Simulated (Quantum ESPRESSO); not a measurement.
# Gap and tunnelling decay at a withheld lattice constant: TlPbF3, cubic perovskite type

Method. Quantum ESPRESSO 7.5 (pw.x, pwcond.x with ikind = 0), PBE, GBRV ultrasoft, cubic crystals. κ is the slowest decay along [001] at mid-gap among three points across the current.

```tsv
a (Å)	gap on the mesh (eV)	κ (1/Å)
4.512	0.597	0.140
4.656	1.186	0.178
4.945	2.124	0.235
5.089	2.463	0.251
```

**Question.** What are gap and κ at a = 4.800 Å?

By hand: A line through the rows at 4.656 and 4.945 Å gives a gap of 1.186 + 0.498 × (2.124 − 1.186) = 1.65 eV and κ = 0.206 1/Å. The two-band model κ = 0.5123 √(m* E_g/4) needs m* = 0.407 at 4.656 Å; with that mass and the new gap, κ = 0.210 1/Å.

What the calculation gave: The gap is 1.696 eV and κ = 0.211 1/Å. The line misses the gap by −0.043 eV and κ by −2.2 %; the two-band estimate misses κ by −0.4 %.

**Limits.** The structure type is imposed. Local and semilocal gaps and decay constants are too small; no spin-orbit coupling. For an indirect gap m* is a fitting number alone.

Measured cost of this study's runs, whether or not they are used above (PBE, TlPbF3, 5 atoms), all on 4 MPI ranks of Intel Xeon 6975P-C (Granite Rapids), shared host:

| program | run | k-mesh | cutoff | runs | wall time |
| --- | --- | --- | --- | --- | --- |
| Quantum ESPRESSO's pw.x | SCF | 6×6×6 | 40 Ry | 5 | 5.6 to 8.1 s each |
| Quantum ESPRESSO's pwcond.x | complex bands | – | – | 5 | 87 s to 2.4 min each |

Each time is that of one step. Some steps read the files of earlier runs, which need not all be listed here.

[Logs are printed without paths, hosts, clocks, repeated set-up lines and the standing remarks that a program may print on its own settings, such as how far it seeks lower states.]
